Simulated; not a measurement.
# A ladder of settings on twisted Zr2CO2 MXene alternating trilayer, 21.79° (105 atoms), part 2 of 3

Aim: see how far forces, energy and gap of twisted Zr2CO2 MXene alternating trilayer, 21.79° (105 atoms) move when the settings change, and what each change costs. A setting counts as converged where the r.m.s. difference of forces stays under 1 % of the r.m.s. force.

Kohn-Sham DFT, PBE+D3(BJ), PAW (set soft_2), plane waves.

The cell: 21 C, 42 Zr and 42 O. Beside vacuum, support functions can miss their usual error bounds without a warning.

So far. Step 3 (Cutoff 300 eV): Forces differ from the reference by 29 meV/Å r.m.s., 9.0 % of their size, far over a tolerance of 1 %; the energy by +226 meV/atom. The setting is coarser than the default on purpose. Step 4 (Support functions low): Forces differ from the reference by 1.1 meV/Å r.m.s., 0.34 % of their size, within a tolerance of 1 %; the energy by -3.6 meV/atom. The two runs also began from different starting densities, which bears on cycles and time.

## Step 5: Functional revPBE+D3(BJ)

This functional strengthens the gradient correction of exchange, which tends to weaken binding against PBE. Besides, the parameters of the dispersion term change with the functional.

This step: Kohn-Sham DFT, revPBE+D3(BJ), PAW (set soft_2), plane waves.

File input.yaml:

```yaml
crystal:
  lattice:
    - [8.7574, 0.0, 0.0]
    - [-4.3787, 7.58413, 0.0]
    - [0.0, 0.0, 31.49]
  atoms:
    [... the 105 atom lines of step 2 ...]
kpoints:
  mp_grid: { grid: [3, 3, 1] }
hamiltonian:
  xc: revpbe
  dispersion: d3bj
scf:
  occupations: { method: gaussian, width: 0.025 }
output:
  forces: true
  populations: intrinsic
  dos:
    method: { smearing: { sigma: 0.15 } }
    de: 0.1
    projected:
      site_lists:
        C: [C]
        O: [O]
        Zr: [Zr]
        layer_1: [0, 1, 2, 3, 4, 5, 6, 7, 8, 9, 10, 11, 12, 13, 14, 15, 16, 17, 18, 19, 20, 21, 22, 23, 24, 25, 26, 27, 28, 29, 30, 31, 32, 33, 34]
        layer_2: [35, 36, 37, 38, 39, 40, 41, 42, 43, 44, 45, 46, 47, 48, 49, 50, 51, 52, 53, 54, 55, 56, 57, 58, 59, 60, 61, 62, 63, 64, 65, 66, 67, 68, 69]
        layer_3: [70, 71, 72, 73, 74, 75, 76, 77, 78, 79, 80, 81, 82, 83, 84, 85, 86, 87, 88, 89, 90, 91, 92, 93, 94, 95, 96, 97, 98, 99, 100, 101, 102, 103, 104]
  eigenvalues: true
```

Started as:

```
dft run input.yaml --threads 4 --pin off --max-ram 8192MiB --backend cpu --events-out ev --progress --plain --runs-dir out
```

Numbers of over 12 decimals in the logs are rounded to 6 here.

The log of the run:

```text
[...]
Crystal: 105 atoms, lattice volume = 2091.480 Å³
Basis set: ecut = 420 eV, 40995 PW (Γ), exchange–correlation on 120×120×432 points (8 copies of the dense FFT grid, shifted against one another)
Bands: 525, of which v1, the nominal top of the filled ones, is band 420 counted from 1 (419 counted from 0)
Symmetry: 1 space group operations
[...]
k-points: 5 of 9 (time reversal used)
[...]
SCF iter   1: F=—  HF=-205277.344608 eV  |F-HF|=—  |Δ(HF+E_count)|=         —  Δρ=4.79e-3  dr2=8.68e-1  ethr=1.77e-3  ⟨swp⟩=6.6  Hψ=10883  notcnv=0  defer=337
[...]
SCF iter  10: F=—  HF=-205277.221122 eV  |F-HF|=—  |Δ(HF+E_count)|=   1.49e-7  Δρ=4.68e-6  dr2=8.06e-7  ethr=3.92e-10  ⟨swp⟩=2.6  Hψ=3092  notcnv=0  defer=465
SCF iter  11: F=-205277.221122 eV  HF=-205277.221122 eV  |F-HF|=1.57e-8  |Δ(HF+E_count)|=   4.13e-9  Δρ=1.53e-6  dr2=4.98e-8  ethr=1.19e-11  ⟨swp⟩=14.0  Hψ=14167  notcnv=0
SCF 1 converged in 11 iterations: F = -205277.221122 eV  dr2 = 4.98e-8
[...]
SCF converged after 11 iterations
[...]
Free energy (F): -205277.221122 eV
[...]
Internal energy: -205277.221122 eV  (E = F + TS)
E sigma→0 (E₀):  -205277.221122 eV
Fermi energy:    6.629603 eV
[...]
Σ components = -205277.221122   (vs F -205277.221122, Δ=0.00e0)
--- Forces (eV/Å), atoms counted from 1 ---
  atom   1  C     -0.18304599    -0.14160182     0.01296145
  atom   2  Zr    -0.08301804     0.04811361     0.34302588
  atom   3  Zr    -0.51145667     0.34239272    -0.41508211
  atom   4  O      0.05877240     0.09245002    -0.01041924
[...]
atom 105  O      0.01751644     0.09643469     0.13619380
  max |Σ_I F_I| component: 2.73e-5 eV/Å
--- Band table (eV; the first three rows and the last of 5) ---
[...]
--- intrinsic populations: 105 sites ---
  site symbol       q [e]
     0      C      4.9595
     1     Zr     10.8511
     2     Zr     10.8415
[...]
104      O      6.6796
  spilling = 0.000000 (of n_electrons = 840.000000)
```

Wall time 12 min (4 threads of Arm Neoverse V1, shared host); peak memory 6.7 GiB; 48 min of CPU time.

Forces differ from the reference by 48 meV/Å r.m.s., 15 % of their size; the gap by +0.017 eV.

## Step 6: Cutoff 200 eV

The basis is cut, and this run measures the price in accuracy. It goes from 420 to 200 eV.

This step: Kohn-Sham DFT, PBE+D3(BJ), PAW (set soft_2), plane waves.

Edit input.yaml of step 5 so:

```diff
@@ -10,3 +10,3 @@
 hamiltonian:
-  xc: revpbe
+  xc: pbe
   dispersion: d3bj
@@ -18,3 +18,3 @@
   dos:
-    method: { smearing: { sigma: 0.15 } }
+    method: { smearing: { sigma: 0.08 } }
     de: 0.1
@@ -29 +29,3 @@
   eigenvalues: true
+basis:
+  ecutwfc: "200 eV"
```

The log of the run:

```text
[...]
Crystal: 105 atoms, lattice volume = 2091.480 Å³
Basis set: ecut = 200 eV, 13447 PW (Γ), exchange–correlation on 90×90×300 points (8 copies of the dense FFT grid, shifted against one another)
Bands: 525, of which v1, the nominal top of the filled ones, is band 420 counted from 1 (419 counted from 0)
Symmetry: 1 space group operations
[...]
k-points: 5 of 9 (time reversal used)
[...]
SCF iter   1: F=—  HF=-204667.735547 eV  |F-HF|=—  |Δ(HF+E_count)|=         —  Δρ=9.59e-2  dr2=1.01e2  ethr=1.77e-3  ⟨swp⟩=5.4  Hψ=9716  notcnv=0  defer=288
[...]
SCF iter  13: F=-204642.139556 eV  HF=-204642.139556 eV  |F-HF|=5.27e-9  |Δ(HF+E_count)|=   5.29e-8  Δρ=6.22e-7  dr2=1.53e-8  ethr=1.19e-11  ⟨swp⟩=2.0  Hψ=6487  notcnv=0
SCF 1 converged in 13 iterations: F = -204642.139556 eV  dr2 = 1.53e-8
[...]
SCF converged after 13 iterations
Free energy (F): -204642.139556 eV
[...]
Internal energy: -204642.139556 eV  (E = F + TS)
E sigma→0 (E₀):  -204642.139556 eV
Fermi energy:    6.610496 eV
[...]
--- Forces (eV/Å), atoms counted from 1 ---
  atom   1  C     -0.16121040    -0.10452464    -0.00856530
  atom   2  Zr    -0.10224944     0.09482287     0.17604470
  atom   3  Zr    -0.69652712     0.49142477    -0.27490152
  atom   4  O     -0.01228727    -0.00601232    -0.15027974
  atom   5  O      0.15202252    -0.08970927     0.33078102
  atom   6  C     -0.04833016    -0.03987193     0.22924466
  atom   7  Zr    -0.26627574    -0.54283104     0.67861189
  atom   8  Zr     0.02372408    -0.07402179    -0.68676837
  atom   9  O      0.04661356     0.00644732    -0.49998502
  atom  10  O     -0.45559408     0.23493882     0.57540931
  atom  11  C      0.14332070     0.18239584    -0.13694905
  atom  12  Zr     0.36148267     0.29523741     0.36572063
  atom  13  Zr     0.13517232    -0.29900804    -0.62720185
  atom  14  O     -0.16994253     0.02689424    -0.08664854
[...]
atom 104  O      0.04847748    -0.00646603    -0.68974239
  atom 105  O      0.10706317     0.11470115     0.35055550
  max |Σ_I F_I| component: 1.25e-5 eV/Å
--- Band table (eV; the first three rows and the last of 5) ---
[...]
--- intrinsic populations: 105 sites ---
  site symbol       q [e]
     0      C      4.9174
     1     Zr     10.8637
     2     Zr     10.8531
[...]
104      O      6.6899
  spilling = 0.000000 (of n_electrons = 840.000000)
```

Elapsed: 5.9 min, on 4 threads; peak memory 4.2 GiB.

Forces differ from the reference by 117 meV/Å r.m.s., 36 % of their size, far over a tolerance of 1 %; the energy by +3194 meV/atom and the gap by -0.089 eV. The setting is coarser than the default on purpose.

## Step 7: Γ point alone

Dropping to Γ tests how far the cell itself samples the zone.

Edit input.yaml of step 6 so:

```diff
@@ -8,3 +8,3 @@
 kpoints:
-  mp_grid: { grid: [3, 3, 1] }
+  mp_grid: { grid: [1, 1, 1] }
 hamiltonian:
@@ -16,5 +16,5 @@
   forces: true
-  populations: intrinsic
+  populations: true
   dos:
-    method: { smearing: { sigma: 0.08 } }
+    method: { smearing: { sigma: 0.1 } }
     de: 0.1
@@ -29,3 +29 @@
   eigenvalues: true
-basis:
-  ecutwfc: "200 eV"
```

The log of the run:

```text
[...]
Crystal: 105 atoms, lattice volume = 2091.480 Å³
Basis set: ecut = 420 eV, 40995 PW (Γ), exchange–correlation on 120×120×432 points (8 copies of the dense FFT grid, shifted against one another)
Bands: 525, of which v1, the nominal top of the filled ones, is band 420 counted from 1 (419 counted from 0)
Symmetry: 1 space group operations
[...]
k-points: 1
[...]
SCF iter   1: F=—  HF=-204977.589803 eV  |F-HF|=—  |Δ(HF+E_count)|=         —  Δρ=5.41e-3  dr2=8.85e-1  ethr=1.77e-3  ⟨swp⟩=7.0  Hψ=1942  notcnv=0  defer=52
[...]
SCF iter  11: F=-204977.481953 eV  HF=-204977.481953 eV  |F-HF|=9.63e-9  |Δ(HF+E_count)|=  8.73e-10  Δρ=9.45e-7  dr2=2.82e-8  ethr=1.19e-11  ⟨swp⟩=16.0  Hψ=2597  notcnv=0
SCF 1 converged in 11 iterations: F = -204977.481953 eV  dr2 = 2.82e-8
[...]
SCF converged after 11 iterations
Free energy (F): -204977.481953 eV
[...]
Internal energy: -204977.481953 eV  (E = F + TS)
E sigma→0 (E₀):  -204977.481953 eV
Fermi energy:    6.743115 eV
[...]
--- Forces (eV/Å), atoms counted from 1 ---
  atom   1  C     -0.20993304    -0.11093873    -0.00262115
  atom   2  Zr    -0.05119389     0.01357218     0.23983140
  atom   3  Zr    -0.47640818     0.32016055    -0.39937082
  atom   4  O      0.04996892     0.09364685     0.06314235
  atom   5  O      0.01572658    -0.03593672    -0.04638372
  atom   6  C     -0.08637143    -0.06698566     0.24171159
  atom   7  Zr    -0.11269537    -0.42582185     0.70548158
  atom   8  Zr    -0.01030106    -0.02330045    -0.73902561
  atom   9  O      0.00417856     0.00753094    -0.14229542
  atom  10  O     -0.33704650     0.15111914     0.15286684
  atom  11  C      0.11974767     0.23929244    -0.12457656
  atom  12  Zr     0.21594935     0.16779620     0.43183215
  atom  13  Zr     0.12523590    -0.23828400    -0.62930556
  atom  14  O     -0.11706590    -0.00230806     0.13716939
[...]
atom 104  O      0.05398211     0.00490146    -0.22354693
  atom 105  O      0.01538180     0.09388684     0.07432572
  max |Σ_I F_I| component: 3.08e-5 eV/Å
--- Band table (eV) ---
[...]
--- Löwdin populations: 105 sites ---
  site symbol       q [e]
     0      C      4.9039
     1     Zr     10.8410
     2     Zr     10.8304
[...]
104      O      6.6373
  spilling = 0.003989 (of n_electrons = 840.000000)
```

It took 62 s on 4 threads; peak memory 3.1 GiB; 4 min of CPU time.

Forces differ from the reference by 79 meV/Å r.m.s., 24 % of their size, far over a tolerance of 1 %; the energy by -0.21 meV/atom and the gap by +0.52 eV. The setting is coarser than the default on purpose.

## Step 8: All settings compared

Each row is set against the plane-wave reference (Kohn-Sham DFT, PBE+D3(BJ), PAW (set soft_2), plane waves; r.m.s. force component 0.324 eV/Å). Energies are set beside the reference only for runs with its functional, potentials and electron count. Times are for 4 threads of Arm Neoverse V1, shared host. The reference's time includes the DOS, ELF and grids, which some other runs skip.

```csv
run,"Δ force, r.m.s. (meV/Å)",share of r.m.s. force (%),Δ energy (meV/atom),Δ gap (eV),cycles,time,host memory (GiB)
reference,-,-,-,-,11,13 min,6.7
cutoff 300 eV,29.2,9.01,226,-0.0036,11,7.5 min,6.0
support functions low,1.09,0.337,-3.65,2.0e-4,16,8.6 min,5.8
functional revPBE+D3(BJ),47.7,14.7,-,0.0171,11,12 min,6.7
cutoff 200 eV,117,36.1,3194,-0.0893,13,5.9 min,4.2
Γ point alone,79.3,24.5,-0.209,0.523,11,62 s,3.1
```

## Step 9: The reference in detail

With the settings judged, the reference run is read for its physics.

Length of the force by element:

```csv
element,coordination,atoms,mean length of the force (eV/Å),spread,least,most
C,all,21,0.255,0.0855,0.121,0.537
O,all,42,0.299,0.118,0.0761,0.582
Zr,all,42,0.789,0.155,0.388,1.15
```

Löwdin charges by element (they lack the spilled electrons, 0.032 e an atom on average):

```csv
element,coordination,atoms,mean charge (e),spread,least,most
C,all,21,-0.899,0.0028,-0.905,-0.895
O,all,42,-0.631,0.005,-0.640,-0.621
Zr,all,42,1.16,0.0061,1.15,1.17
```

By region:

```csv
region,atoms,mean length of the force (eV/Å)
layer 1,35,0.437
layer 2,35,0.533
layer 3,35,0.489
```

States in the cell by windows of 1 eV, zero at the Fermi level; the larger projections on atomic orbitals stand beside the total:

```csv
from (eV),to (eV),total,O p,Zr d,layer 2,layer 1,layer 3,C p
-18,-17,12.9,0.0,1.5,1.8,4.7,6.3,0.0
-17,-11,0.0,0.0,0.0,0.0,0.0,0.0,0.0
-11,-10,9.8,0.2,1.1,4.1,2.7,2.9,0.0
-10,-9,32.2,0.4,8.0,9.9,11.2,11.0,0.1
-9,-7,0.0,0.0,0.0,0.0,0.0,0.0,0.0
-7,-6,0.5,0.2,0.2,0.4,0.1,0.0,0.1
-6,-5,80.8,47.7,21.8,28.3,26.6,25.6,5.7
-5,-4,137.0,95.0,28.6,45.2,45.6,45.4,7.0
-4,-3,42.3,28.2,6.1,13.2,13.7,15.0,5.3
-3,-2,55.5,13.8,16.0,18.3,18.3,18.3,22.8
-2,-1,59.7,15.3,12.6,19.1,19.8,20.0,28.8
-1,0,2.2,0.5,0.4,0.5,0.9,0.8,1.3
0,1,15.7,3.7,10.9,6.0,4.6,4.8,0.5
1,2,31.6,4.2,24.7,9.4,10.8,10.6,1.7
2,3,55.4,4.1,44.9,19.9,17.4,17.1,4.0
```

The curve was stored every 0.10 eV, coarse against its broadening of 0.08 eV, so these counts are rough.

Between -26 and -18 eV lie 71 more states.

The stored curve holds about 504 of the 840 electrons; the rest, give or take the few that broadening carries across the Fermi level, lie in deeper levels below its range.

The levels nearest the highest filled one (over half full), pooled over k-points and spins:

```csv
level less the highest filled one (eV),occupation
-0.119,2
-0.118,2
-0.0413,2
-0.0221,2
-0.0164,2
0,2
1.01,0
1.02,0
1.02,0
1.08,0
1.08,0
1.09,0
```

Planar average of the electrostatic potential energy along the normal, with the Fermi level as zero, after a running mean with a triangular window 4 Å wide at its base:

```csv
height (Å),potential energy (eV)
0.0,5.12
0.9,5.12
1.7,5.11
2.6,5.11
3.6,4.94
4.5,3.22
5.4,-1.92
6.3,-8.26
7.1,-10.75
8.0,-9.71
8.9,-10.04
9.9,-10.21
10.8,-5.31
11.7,0.24
12.5,-0.25
13.4,-6.18
14.3,-10.56
15.2,-10.20
16.2,-9.95
17.1,-10.83
17.9,-7.57
18.8,-1.45
19.7,0.52
20.6,-4.18
21.4,-9.65
22.5,-10.29
23.3,-9.69
24.2,-10.66
25.1,-9.03
26.0,-3.04
26.8,2.64
27.7,4.85
28.7,5.12
29.6,5.12
30.5,5.12
31.3,5.12
```

Valence density in the ca plane at fractional y = 0.041, with atoms of Zr and O and C within 0.2 Å of it. It is the smooth field of the valence electrons, not physical close to the nuclei.

Values in e/Å³, 13 rows by 16 columns, each cell a mean:
```
0.4 0.8 0.3 0.1 0.0 0.0 0.3 2.1 0.6 0.2 0.6 1.2 0.1 0.1 0.2 0.4
0.2 0.2 0.7 0.5 0.1 0.0 0.1 0.3 0.8 0.7 0.2 0.1 0.0 0.3 0.5 0.2
0.2 0.2 1.5 0.9 0.1 0.0 0.0 0.2 1.3 1.2 0.2 0.0 0.0 0.5 0.8 0.2
0.3 0.5 0.6 0.3 0.0 0.0 0.2 0.2 0.7 0.7 0.3 0.1 0.0 0.2 0.3 0.3
0.4 0.6 0.3 0.2 0.1 0.1 1.7 0.5 0.2 0.9 2.3 0.2 0.0 0.0 0.2 0.4
0.4 0.3 0.4 0.4 0.1 0.2 2.9 0.7 0.1 1.2 3.3 0.3 0.0 0.2 0.4 0.3
0.2 0.2 2.3 1.3 0.1 0.1 0.5 0.3 0.3 0.4 0.9 0.2 0.0 1.2 1.5 0.2
0.2 0.3 2.5 1.4 0.0 0.0 0.2 1.2 0.5 0.2 0.4 0.6 0.1 1.1 1.5 0.2
0.9 0.2 0.4 0.8 0.2 0.0 0.3 1.3 0.4 0.2 0.5 0.6 0.1 0.2 0.9 0.8
2.8 0.2 0.3 4.1 1.2 0.1 0.7 0.4 0.2 0.5 1.2 0.2 0.0 0.1 2.6 2.6
2.2 0.2 0.2 2.5 0.8 0.1 0.5 0.3 0.3 0.5 1.0 0.1 0.0 0.1 2.0 2.1
0.5 0.7 0.3 0.2 0.1 0.0 0.2 1.0 0.4 0.2 0.4 0.5 0.0 0.0 0.2 0.5
0.5 1.5 0.4 0.1 0.0 0.0 0.5 3.5 0.8 0.1 1.1 2.7 0.1 0.0 0.1 0.6
```
Columns run along c (16.0 Å, from fractional 0.23 to 0.73 of the cell), rows up along a (8.8 Å). Atoms in or near the plane, at fractional coordinates: O at (0.34, 0.24), C at (0.50, 0.80), Zr at (0.69, 0.24).

[end of part 2 of 3]

[Logs are printed without paths, hosts, clocks, repeated set-up lines and the standing remarks that a program may print on its own settings, such as how far it seeks lower states.]

[Hosts, paths, dates, database ids (printed as entryN), source tags and the programs' standing remarks are cut or masked in the printed files.]
